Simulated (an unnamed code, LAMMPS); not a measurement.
# Structural relaxation of a frame of liquid aqueous FeCl2 from 298 K (168 atoms), part 2 of 3

Aim: bring a frame of liquid aqueous FeCl2 from 298 K (168 atoms) to a nearby minimum of the energy and see what moves.

unnamed code; Kohn-Sham DFT, PBE, PAW (set soft_2), plane waves.

The cell: 55 O, 110 H, 1 Fe and 2 Cl. The network of contacts between molecules at the start is that of the classical potential that made the cell. The functional has no dispersion term. The density was typed from a rule of thumb and may lie off the real one at this temperature. Without a Hubbard term or exact exchange, open shells on Fe are likely too delocalised.

So far. Step 3 (Single point at the start): Neighbours are counted within 1.21 Å (H-O), 2.58 Å (O-Fe).

## (4) Relaxation

The atoms are relaxed in the fixed cell, aiming at the force tolerance of the input.

File input.yaml:

```yaml
crystal:
  lattice:
    - [11.8865, 0.0, 0.0]
    - [0.0, 11.8865, 0.0]
    - [0.0, 0.0, 11.8865]
  atoms:
    [... the 168 atom lines of step 3 ...]
magnetization:
  spin_polarized: true
kpoints:
  mp_grid: { grid: [1, 1, 1] }
hamiltonian:
  xc: pbe
scf:
  occupations: { method: fermi_dirac, width: 0.025 }
  lower_state_search: "off"
output:
  forces: true
relax:
  f_tol: 0.03
  max_steps: 130
```

Launch:

```console
$ dft run input.yaml --threads 4 --pin off --max-ram 8192MiB --backend cpu --events-out ev --progress --plain --runs-dir out
```

Numbers of over 12 decimals in the logs are rounded to 6 here.

Log:

```text
[...]
Crystal: 168 atoms, lattice volume = 1679.430 Å³
Basis set: ecut = 420 eV, 32795 PW (Γ), exchange–correlation on 160×160×160 points (8 copies of the dense FFT grid, shifted against one another)
Bands: 405, of which v1, the nominal top of the filled ones, is band 235 counted from 1 (234 counted from 0)
Symmetry: 1 space group operations
[...]
k-points: 1
[... 9 lines on functional and potentials left out ...]
Starting moments: Σ|m| = 4 μB on 1 of 168 sites
[...]
SCF iter   1: F=—  HF=-39725.116604 eV  |F-HF|=—  |Δ(HF+E_count)|=         —  Δρ=1.11e-1 (↑6.11e-2 ↓1.11e-1)  dr2=5.86e2  dr2_m=1.99e1  M=0.001 μB ∫|m|=0.296 μB  β_m=0.30  ethr=3.10e-3  ⟨swp⟩=6.5  Hψ=4007  notcnv=0  defer=129
[...]
SCF iter  22: F=-39618.575067 eV  HF=-39618.575070 eV  |F-HF|=3.49e-6  |Δ(HF+E_count)|=   5.82e-7  Δρ=1.45e-5 (↑4.98e-6 ↓1.45e-5)  dr2=4.38e-6  dr2_m=6.57e-7  M=4.033 μB ∫|m|=4.099 μB  ethr=4.79e-9  ⟨swp⟩=3.0  Hψ=1758  notcnv=0
SCF 1 converged in 22 iterations: F = -39618.575067 eV  dr2 = 4.38e-6
[...]
relax step   1: F+E_penalty+E_count = -39618.57506660 eV  Δ(F+E_penalty+E_count) = +0.000e0 eV  max|allowed force component| = 1.442e0 eV/Å  Δτ_max = 0.0000 Å  (22 SCF iters, dr2 threshold 2.25e-5 eV, accepted)
[... from here on, the SCF cycles and remarks between the steps are left out ...]
relax step   2: F+E_penalty+E_count = -39622.64333034 eV  Δ(F+E_penalty+E_count) = -4.068e0 eV  max|allowed force component| = 1.186e0 eV/Å  Δτ_max = 0.1949 Å  (9 SCF iters, dr2 threshold 1.00e-4 eV, accepted)
relax step   3: F+E_penalty+E_count = -39624.24933653 eV  Δ(F+E_penalty+E_count) = -1.606e0 eV  max|allowed force component| = 1.472e0 eV/Å  Δτ_max = 0.1949 Å  (9 SCF iters, dr2 threshold 8.79e-5 eV, accepted)
relax step   4: F+E_penalty+E_count = -39625.32352734 eV  Δ(F+E_penalty+E_count) = -1.074e0 eV  max|allowed force component| = 1.053e0 eV/Å  Δτ_max = 0.2000 Å  (7 SCF iters, dr2 threshold 1.00e-4 eV, accepted)
relax step   5: F+E_penalty+E_count = -39625.97100019 eV  Δ(F+E_penalty+E_count) = -6.475e-1 eV  max|allowed force component| = 8.681e-1 eV/Å  Δτ_max = 0.1944 Å  (9 SCF iters, dr2 threshold 1.00e-4 eV, accepted)
relax step   6: F+E_penalty+E_count = -39626.34186634 eV  Δ(F+E_penalty+E_count) = -3.709e-1 eV  max|allowed force component| = 2.694e-1 eV/Å  Δτ_max = 0.2000 Å  (9 SCF iters, dr2 threshold 1.00e-4 eV, accepted)
relax step   7: F+E_penalty+E_count = -39626.51846559 eV  Δ(F+E_penalty+E_count) = -1.766e-1 eV  max|allowed force component| = 4.600e-1 eV/Å  Δτ_max = 0.1918 Å  (10 SCF iters, dr2 threshold 6.99e-6 eV, accepted)
relax step   8: F+E_penalty+E_count = -39626.64261342 eV  Δ(F+E_penalty+E_count) = -1.241e-1 eV  max|allowed force component| = 4.837e-1 eV/Å  Δτ_max = 0.1938 Å  (10 SCF iters, dr2 threshold 2.04e-5 eV, accepted)
relax step   9: F+E_penalty+E_count = -39626.73315360 eV  Δ(F+E_penalty+E_count) = -9.054e-2 eV  max|allowed force component| = 1.514e0 eV/Å  Δτ_max = 0.1955 Å  (7 SCF iters, dr2 threshold 1.00e-4 eV, accepted)
relax step  10: F+E_penalty+E_count = -39626.89781882 eV  Δ(F+E_penalty+E_count) = -1.647e-1 eV  max|allowed force component| = 5.230e-1 eV/Å  Δτ_max = 0.1949 Å  (7 SCF iters, dr2 threshold 1.00e-4 eV, accepted)
relax step  11: F+E_penalty+E_count = -39627.01836434 eV  Δ(F+E_penalty+E_count) = -1.205e-1 eV  max|allowed force component| = 8.485e-1 eV/Å  Δτ_max = 0.1943 Å  (7 SCF iters, dr2 threshold 3.27e-5 eV, accepted)
relax step  12: F+E_penalty+E_count = -39627.13369227 eV  Δ(F+E_penalty+E_count) = -1.153e-1 eV  max|allowed force component| = 1.020e0 eV/Å  Δτ_max = 0.1944 Å  (6 SCF iters, dr2 threshold 8.59e-5 eV, accepted)
relax step  13: F+E_penalty+E_count = -39627.24191360 eV  Δ(F+E_penalty+E_count) = -1.082e-1 eV  max|allowed force component| = 8.751e-1 eV/Å  Δτ_max = 0.1943 Å  (6 SCF iters, dr2 threshold 1.00e-4 eV, accepted)
relax step  14: F+E_penalty+E_count = -39627.33422042 eV  Δ(F+E_penalty+E_count) = -9.231e-2 eV  max|allowed force component| = 3.749e-1 eV/Å  Δτ_max = 0.1950 Å  (8 SCF iters, dr2 threshold 1.00e-4 eV, accepted)
relax step  15: F+E_penalty+E_count = -39627.38653141 eV  Δ(F+E_penalty+E_count) = -5.231e-2 eV  max|allowed force component| = 2.806e-1 eV/Å  Δτ_max = 0.1579 Å  (8 SCF iters, dr2 threshold 2.58e-5 eV, accepted)
relax step  16: F+E_penalty+E_count = -39627.42644302 eV  Δ(F+E_penalty+E_count) = -3.991e-2 eV  max|allowed force component| = 1.717e-1 eV/Å  Δτ_max = 0.0909 Å  (8 SCF iters, dr2 threshold 1.44e-5 eV, accepted)
relax step  17: F+E_penalty+E_count = -39627.45906903 eV  Δ(F+E_penalty+E_count) = -3.263e-2 eV  max|allowed force component| = 1.964e-1 eV/Å  Δτ_max = 0.1567 Å  (10 SCF iters, dr2 threshold 1.10e-5 eV, accepted)
relax step  18: F+E_penalty+E_count = -39627.49231853 eV  Δ(F+E_penalty+E_count) = -3.325e-2 eV  max|allowed force component| = 2.213e-1 eV/Å  Δτ_max = 0.1950 Å  (10 SCF iters, dr2 threshold 1.44e-5 eV, accepted)
relax step  19: F+E_penalty+E_count = -39627.52464599 eV  Δ(F+E_penalty+E_count) = -3.233e-2 eV  max|allowed force component| = 2.029e-1 eV/Å  Δτ_max = 0.1950 Å  (6 SCF iters, dr2 threshold 4.90e-5 eV, accepted)
relax step  20: F+E_penalty+E_count = -39627.54641474 eV  Δ(F+E_penalty+E_count) = -2.177e-2 eV  max|allowed force component| = 4.161e-1 eV/Å  Δτ_max = 0.1928 Å  (6 SCF iters, dr2 threshold 3.46e-5 eV, accepted)
relax step  21: F+E_penalty+E_count = -39627.56651743 eV  Δ(F+E_penalty+E_count) = -2.010e-2 eV  max|allowed force component| = 2.049e-1 eV/Å  Δτ_max = 0.0726 Å  (5 SCF iters, dr2 threshold 1.00e-4 eV, accepted)
relax step  22: F+E_penalty+E_count = -39627.56748406 eV  Δ(F+E_penalty+E_count) = -9.666e-4 eV  max|allowed force component| = 1.501e-1 eV/Å  Δτ_max = 0.1423 Å  (8 SCF iters, dr2 threshold 1.02e-5 eV, accepted)
relax step  23: F+E_penalty+E_count = -39627.58492755 eV  Δ(F+E_penalty+E_count) = -1.744e-2 eV  max|allowed force component| = 1.191e-1 eV/Å  Δτ_max = 0.0824 Å  (6 SCF iters, dr2 threshold 5.47e-6 eV, accepted)
relax step  24: F+E_penalty+E_count = -39627.58580979 eV  Δ(F+E_penalty+E_count) = -8.822e-4 eV  max|allowed force component| = 1.418e-1 eV/Å  Δτ_max = 0.1023 Å  (10 SCF iters, dr2 threshold 7.61e-6 eV, accepted)
relax step  25: F+E_penalty+E_count = -39627.59022119 eV  Δ(F+E_penalty+E_count) = -4.411e-3 eV  max|allowed force component| = 4.964e-2 eV/Å  Δτ_max = 0.0356 Å  (6 SCF iters, dr2 threshold 1.27e-5 eV, accepted)
relax step  26: F+E_penalty+E_count = -39627.59116549 eV  Δ(F+E_penalty+E_count) = -9.443e-4 eV  max|allowed force component| = 7.903e-2 eV/Å  Δτ_max = 0.2000 Å  (13 SCF iters, accepted)
relax step  27: F+E_penalty+E_count = -39627.58882880 eV  Δ(F+E_penalty+E_count) = +2.337e-3 eV  max|allowed force component| = 2.025e-1 eV/Å  Δτ_max = 0.2000 Å  (13 SCF iters, rejected (line search))
relax step  28: F+E_penalty+E_count = -39627.59855190 eV  Δ(F+E_penalty+E_count) = -7.386e-3 eV  max|allowed force component| = 4.238e-2 eV/Å  Δτ_max = 0.0977 Å  (13 SCF iters, accepted)
relax step  29: F+E_penalty+E_count = -39627.60172175 eV  Δ(F+E_penalty+E_count) = -3.170e-3 eV  max|allowed force component| = 1.974e-1 eV/Å  Δτ_max = 0.0982 Å  (11 SCF iters, accepted)
relax step  30: F+E_penalty+E_count = -39627.60661648 eV  Δ(F+E_penalty+E_count) = -4.895e-3 eV  max|allowed force component| = 2.727e-1 eV/Å  Δτ_max = 0.1463 Å  (6 SCF iters, dr2 threshold 1.12e-5 eV, accepted)
relax step  31: F+E_penalty+E_count = -39627.61025435 eV  Δ(F+E_penalty+E_count) = -3.638e-3 eV  max|allowed force component| = 2.044e-1 eV/Å  Δτ_max = 0.0811 Å  (5 SCF iters, dr2 threshold 7.44e-5 eV, accepted)
relax step  32: F+E_penalty+E_count = -39627.61282126 eV  Δ(F+E_penalty+E_count) = -2.567e-3 eV  max|allowed force component| = 1.194e-1 eV/Å  Δτ_max = 0.0729 Å  (5 SCF iters, dr2 threshold 2.35e-5 eV, accepted)
relax step  33: F+E_penalty+E_count = -39627.61459012 eV  Δ(F+E_penalty+E_count) = -1.769e-3 eV  max|allowed force component| = 5.545e-2 eV/Å  Δτ_max = 0.0314 Å  (6 SCF iters, dr2 threshold 4.86e-6 eV, accepted)
relax step  34: F+E_penalty+E_count = -39627.61545808 eV  Δ(F+E_penalty+E_count) = -8.680e-4 eV  max|allowed force component| = 3.919e-2 eV/Å  Δτ_max = 0.0302 Å  (9 SCF iters, accepted)
relax step  35: F+E_penalty+E_count = -39627.61647781 eV  Δ(F+E_penalty+E_count) = -1.020e-3 eV  max|allowed force component| = 1.666e-2 eV/Å  Δτ_max = 0.0291 Å  (8 SCF iters, accepted)
relax step  36: F+E_penalty+E_count = -39627.61715775 eV  Δ(F+E_penalty+E_count) = -6.799e-4 eV  max|allowed force component| = 3.269e-2 eV/Å  Δτ_max = 0.0484 Å  (8 SCF iters, accepted)
relax step  37: F+E_penalty+E_count = -39627.61762477 eV  Δ(F+E_penalty+E_count) = -4.670e-4 eV  max|allowed force component| = 3.092e-2 eV/Å  Δτ_max = 0.0369 Å  (8 SCF iters, accepted)
relax step  38: F+E_penalty+E_count = -39627.61808111 eV  Δ(F+E_penalty+E_count) = -4.563e-4 eV  max|allowed force component| = 2.438e-2 eV/Å  Δτ_max = 0.0373 Å  (8 SCF iters, accepted)
SCF converged after 8 iterations
Magnetization: 4.0000 μB (237.0000 up, 233.0000 down)
Absolute magnetization: 4.0611 μB (∫|ρ↑−ρ↓|, with the PAW one-centre terms)
[...]
Per-site moments (μB) at R_I (Å): [(9.846251147173618e-7, 0.410547), (-1.7338752759522527e-7, 0.415199), (-2.409555432050982e-7, 0.410547), (0.000148763, 0.405909), (2.2991715544891373e-6, [...]
Free energy (F): -39627.618081 eV
[...]
Internal energy: -39627.618045 eV  (E = F + TS)
E sigma→0 (E₀):  -39627.618063 eV
Entropy (-TS):   -0.000036 eV (-0.000 meV/atom)
Fermi energy:    1.719739 eV
[...]
--- Forces (eV/Å), atoms counted from 1 ---
  atom   1  O      0.00131780     0.00185385    -0.00031209
  atom   2  H     -0.00215114    -0.00387143    -0.00057221
  atom   3  H     -0.00015065     0.00095191     0.00013158
  atom   4  O      0.00078042     0.00144926     0.00056516
  atom   5  H     -0.00025048    -0.00103467    -0.00256786
  atom   6  H     -0.00081096    -0.00024431     0.00234677
  atom   7  O     -0.00229045     0.00477076     0.00366248
  atom   8  H      0.00235772    -0.00402430    -0.00201688
  atom   9  H      0.00113460    -0.00262729    -0.00210423
  atom  10  O      0.00380768    -0.00030129    -0.00078129
  atom  11  H     -0.00252217    -0.00261782    -0.00094724
  atom  12  H      0.00031921    -0.00043455    -0.00067622
  atom  13  O      0.00020279    -0.00050684     0.00113867
  atom  14  H      0.00006005    -0.00097233    -0.00073251
[...]
atom 167  Cl    -0.00270302     0.00315442    -0.01042409
  atom 168  Cl    -0.00023338     0.00110378    -0.00211886
  max |Σ_I F_I| component: 3.85e-5 eV/Å
--- Relaxed structure (38 steps of the walk, 37 accepted, 0 SCFs on fresh bases) ---
  F+E_penalty+E_count = -39627.61808111 eV   max|allowed force component| = 2.438e-2 eV/Å
  atoms:
    - { symbol: O, position: [0.902815, 0.624083, 0.743878] }
    - { symbol: H, position: [0.923563, 0.704688, 0.759468] }
    - { symbol: H, position: [0.822904, 0.614704, 0.767054] }
    - { symbol: O, position: [0.290590, 0.849682, 0.361683] }
[...]
- { symbol: Cl, position: [0.185504, 0.680633, 0.191822] }
```

It took 18 min on 4 threads of Arm Neoverse V2, shared host; peak memory 3.6 GiB.

Step by step (22 of 38):

| step | energy less that of the first step (eV) | largest force component (eV/Å) |
| --- | --- | --- |
| 1 | 0.0000 | 1.4419 |
| 3 | -5.6743 | 1.4717 |
| 5 | -7.3959 | 0.8681 |
| 6 | -7.7668 | 0.2694 |
| 8 | -8.0675 | 0.4837 |
| 10 | -8.3228 | 0.5230 |
| 12 | -8.5586 | 1.0198 |
| 13 | -8.6668 | 0.8751 |
| 15 | -8.8115 | 0.2806 |
| 17 | -8.8840 | 0.1964 |
| 19 | -8.9496 | 0.2029 |
| 20 | -8.9713 | 0.4161 |
| 22 | -8.9924 | 0.1501 |
| 24 | -9.0107 | 0.1418 |
| 26 | -9.0161 | 0.0790 |
| 27 | -9.0138 | 0.2025 |
| 29 | -9.0267 | 0.1974 |
| 31 | -9.0352 | 0.2044 |
| 33 | -9.0395 | 0.0554 |
| 34 | -9.0404 | 0.0392 |
| 36 | -9.0421 | 0.0327 |
| 38 | -9.0430 | 0.0244 |

Relaxation step 27 was tried and not accepted.

The atoms that moved most (Å):

| atom | dx | dy | dz | length |
| --- | --- | --- | --- | --- |
| H108 | 1.420 | -0.315 | -0.134 | 1.461 |
| O37 | -0.552 | 0.726 | 1.019 | 1.368 |
| H86 | 0.900 | 0.276 | -0.898 | 1.301 |
| O91 | 0.861 | -0.939 | 0.131 | 1.281 |
| H93 | 0.905 | -0.893 | 0.036 | 1.271 |
| O118 | 0.434 | 1.171 | 0.221 | 1.268 |
| H135 | -0.178 | -0.727 | -0.935 | 1.197 |
| H107 | 1.083 | 0.005 | 0.486 | 1.187 |

The relaxation changed the energy by -53.8 meV/atom, and atoms moved by 0.72 Å r.m.s., 1.5 Å at most.

## (5) Structure statistics after relaxation

Bonds before and after, by the cutoffs listed below:

| pair | bonds before | bonds after | mean before (Å) | mean after (Å) | spread before (Å) | spread after (Å) |
| --- | --- | --- | --- | --- | --- | --- |
| H-O | 110 | 110 | 1.000 | 0.992 | 0.000 | 0.009 |
| O-Fe | 6 | 6 | 2.047 | 2.143 | 0.075 | 0.040 |

Density 1.10 g/cm³, 9.997 Å³ an atom.

g(r), total and by pair (bins of 0.2 Å):

| r (Å) | total | H-H | H-O | H-Cl | H-Fe | O-O | O-Cl |
| --- | --- | --- | --- | --- | --- | --- | --- |
| 0.90 | 4.68 | 0.00 | 10.90 | 0.00 | 0.00 | 0.00 | 0.00 |
| 1.10 | 0.72 | 0.00 | 1.68 | 0.00 | 0.00 | 0.00 | 0.00 |
| 1.30 | 0.00 | 0.00 | 0.00 | 0.00 | 0.00 | 0.00 | 0.00 |
| 1.50 | 0.83 | 1.89 | 0.04 | 0.00 | 0.00 | 0.00 | 0.00 |
| 1.70 | 1.12 | 0.54 | 2.08 | 0.00 | 0.00 | 0.00 | 0.00 |
| 1.90 | 0.51 | 0.06 | 1.13 | 0.00 | 0.00 | 0.00 | 0.00 |
| 2.10 | 0.64 | 1.13 | 0.07 | 4.68 | 0.00 | 0.00 | 0.00 |
| 2.30 | 0.88 | 1.94 | 0.02 | 1.72 | 0.00 | 0.00 | 0.00 |
| 2.50 | 0.43 | 0.96 | 0.00 | 0.52 | 0.00 | 0.07 | 0.00 |
| 2.70 | 0.78 | 0.50 | 0.12 | 0.00 | 8.93 | 4.11 | 0.00 |
| 2.90 | 0.74 | 0.57 | 0.74 | 0.00 | 0.71 | 1.66 | 0.00 |
| 3.10 | 1.13 | 0.72 | 1.74 | 0.00 | 0.00 | 0.36 | 5.01 |
| 3.30 | 1.02 | 0.73 | 1.50 | 0.82 | 0.00 | 0.36 | 1.65 |
| 3.50 | 1.17 | 1.06 | 1.37 | 2.71 | 0.00 | 0.75 | 0.00 |
| 3.70 | 1.21 | 1.35 | 1.21 | 1.32 | 0.00 | 0.74 | 1.34 |
| 3.90 | 1.17 | 1.35 | 1.08 | 0.80 | 0.83 | 0.95 | 0.40 |
| 4.10 | 0.91 | 0.91 | 0.89 | 0.54 | 1.09 | 1.05 | 1.09 |
| 4.30 | 1.02 | 1.14 | 0.79 | 1.47 | 0.66 | 1.37 | 1.32 |
| 4.50 | 1.01 | 1.03 | 0.86 | 0.90 | 0.30 | 1.53 | 1.48 |
| 4.70 | 1.03 | 1.02 | 0.96 | 0.98 | 1.12 | 1.36 | 1.39 |
| 4.90 | 1.04 | 0.97 | 1.13 | 0.89 | 2.27 | 0.92 | 0.76 |
| 5.10 | 0.97 | 0.90 | 1.15 | 0.93 | 0.48 | 0.63 | 0.47 |
| 5.30 | 1.00 | 0.99 | 1.00 | 1.30 | 2.17 | 0.86 | 1.09 |
| 5.50 | 0.93 | 0.95 | 0.96 | 0.30 | 0.80 | 0.77 | 0.80 |
| 5.70 | 1.06 | 1.09 | 1.04 | 1.40 | 0.55 | 0.98 | 1.85 |

Bonds by pair of elements; cutoffs follow the first minimum of g(r), held within bounds set by covalent radii, and pairs that aren't listed don't count as bonded:

| pair A-B | cutoff (Å) | bonds | mean length (Å) | spread (Å) | shortest (Å) | B about A | A about B |
| --- | --- | --- | --- | --- | --- | --- | --- |
| H-O | 1.21 | 110 | 0.992 | 0.009 | 0.97 | 1 | 2 |
| O-Fe | 2.62 | 6 | 2.14 | 0.04 | 2.08 | 0.109 | 6 |

How many atoms have how many bonded neighbours:

| element | mean | 0 | 1 | 2 | 3 | 6 |
| --- | --- | --- | --- | --- | --- | --- |
| Cl | 0 | 2 | 0 | 0 | 0 | 0 |
| Fe | 6 | 0 | 0 | 0 | 0 | 1 |
| H | 1 | 0 | 110 | 0 | 0 | 0 |
| O | 2.11 | 0 | 0 | 49 | 6 | 0 |

Bond angles, per cent of each kind in bins of 5°:

| angle (°) | H-O-H | O-Fe-O | Fe-O-H |
| --- | --- | --- | --- |
| 80–85 | 0.0 | 20.0 | 0.0 |
| 85–90 | 0.0 | 33.3 | 0.0 |
| 90–95 | 0.0 | 6.7 | 0.0 |
| 95–100 | 0.0 | 6.7 | 0.0 |
| 100–105 | 25.5 | 6.7 | 0.0 |
| 105–110 | 69.1 | 6.7 | 8.3 |
| 110–115 | 5.5 | 0.0 | 25.0 |
| 115–120 | 0.0 | 0.0 | 33.3 |
| 120–125 | 0.0 | 0.0 | 16.7 |
| 125–130 | 0.0 | 0.0 | 8.3 |
| 130–135 | 0.0 | 0.0 | 8.3 |
| 135–140 | 0.0 | 0.0 | 0.0 |
| 140–145 | 0.0 | 0.0 | 0.0 |
| 145–150 | 0.0 | 0.0 | 0.0 |
| 150–155 | 0.0 | 0.0 | 0.0 |
| 155–160 | 0.0 | 0.0 | 0.0 |
| 160–165 | 0.0 | 0.0 | 0.0 |
| 165–170 | 0.0 | 13.3 | 0.0 |
| 170–175 | 0.0 | 6.7 | 0.0 |

Bond angles (no mean is given where the spread exceeds 20°):

| angle | count | mean (°) | spread (°) |
| --- | --- | --- | --- |
| H-O-H | 55 | 106 | 2.4 |
| O-Fe-O | 15 | - | - |
| Fe-O-H | 12 | 119 | 6.5 |

Hydrogen bonds between water molecules (O–O under 3.5 Å, H–O···O angle under 30°):

| hydrogen bonds to other water | molecules |
| --- | --- |
| 0 | 0 |
| 1 | 3 |
| 2 | 5 |
| 3 | 10 |
| 4 | 34 |
| 5 | 3 |

First shells of the ions:

| ion | count | shell | mean number |
| --- | --- | --- | --- |
| Cl | 2 | H within 2.9 A | 5.5 |

Bond length by coordination (bonds to H left out):

| element | coordination | atoms | mean bond length (Å) |
| --- | --- | --- | --- |
| O | 3 | 6 | 2.14 |

By these cutoffs all Fe atoms have 6, all H atoms have 1 and 89 % of O atoms have 2 bonded neighbours. The H-O-H angle averages 106° with a spread of 2°. The 55 water molecules hold 3.53 hydrogen bonds each to other water on average, with a mean O–O distance of 2.77 Å. Ion shells in this frame: Cl 5.5 (H within 2.9 Å).

[end of part 2 of 3]

[Logs are printed without paths, hosts, clocks, repeated set-up lines and the standing remarks that a program may print on its own settings, such as how far it seeks lower states.]

[Hosts, paths, dates, database ids (printed as entryN), source tags and the programs' standing remarks are cut or masked in the printed files.]
